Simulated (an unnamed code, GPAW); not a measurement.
# H2 in line between two Cu chains: current against bias, fitted and tested on a withheld row

System: H2 in line between two Cu chains, 12 Cu and 2 H in the cell. Cell as run: a = 9.000, b = 9.000, c = 28.916 Å, angles 90.0, 90.0, 90.0°, 14 atoms.

Method: unnamed-code plane waves; relaxation of the junction with the lead ends held; PAW set soft_1; GPAW LCAO, PAW setups; Landauer transmission from Green's functions with principal layers (ASE), zero bias (GPAW 26.7.0). Settings shared by all rows: DZP basis, PBE, grid spacing 0.2 Å, smearing width 0.1 eV, energies (-2, 2, 0.025) eV, broadening 0.0001 eV, 1×1×3 SCF mesh, 16 k-points along the leads, period 6.9 Å, temperature 300 K. The currents use the zero-bias T(E) throughout, which holds only while the bias is small against the distance to the nearest feature.

Current through one cell, from the zero-bias transmission. not self-consistent under bias; the bias window is split evenly.

Computed values, one withheld:

```
bias (V)  current (μA)
     0.1           6.1
     0.2          12.3
     0.5          32.1
       1          67.0
     1.5             ?
       2         129.3
```

**Question.** What current should the row at bias = 1.5 V hold? Fit a suitable law to the other rows.

**Law.** With a transmission fixed at zero bias and a window split evenly, the current is odd in the bias: the first term is the conductance and the next ones follow the change of the transmission across the window. In symbols, I = c1 V + c3 V³ + c5 V⁵, with current in μA.

**Fit.** Least squares on 5 rows gives c1 = 62.465, c3 = 5.8975 and c5 = -1.3378.

```
bias (V)  computed     fit  computed − fit
     0.1       6.1    6.25           -0.15
     0.2      12.3   12.54           -0.24
     0.5      32.1   31.93            0.17
       1      67.0   67.02           -0.02
       2     129.3  129.30            0.00
```

In this fit the linear term is a conductance of 0.806 G₀ (G₀ = 77.48 μS).

**Prediction.** At bias = 1.5 V the law predicts 103.44 μA. The computed value is 102.6 μA, 0.84 below the prediction (0.8 % of it). The row lies between fitted rows, so this is an interpolation. The miss is 5.7 times the rms residual of the fit, 0.15.

Measured cost: 36 s on 1 thread of Arm Neoverse V2, shared host (GPAW, transmission, PBE, LCAO, Cu6H, 14 atoms, k-mesh 1×1×3, basis dzp, transverse mesh 1×1).

[Logs are printed without paths, hosts, clocks, repeated set-up lines and the standing remarks that a program may print on its own settings, such as how far it seeks lower states.]

[Hosts, paths, dates, database ids (printed as entryN), source tags and the programs' standing remarks are cut or masked in the printed files.]
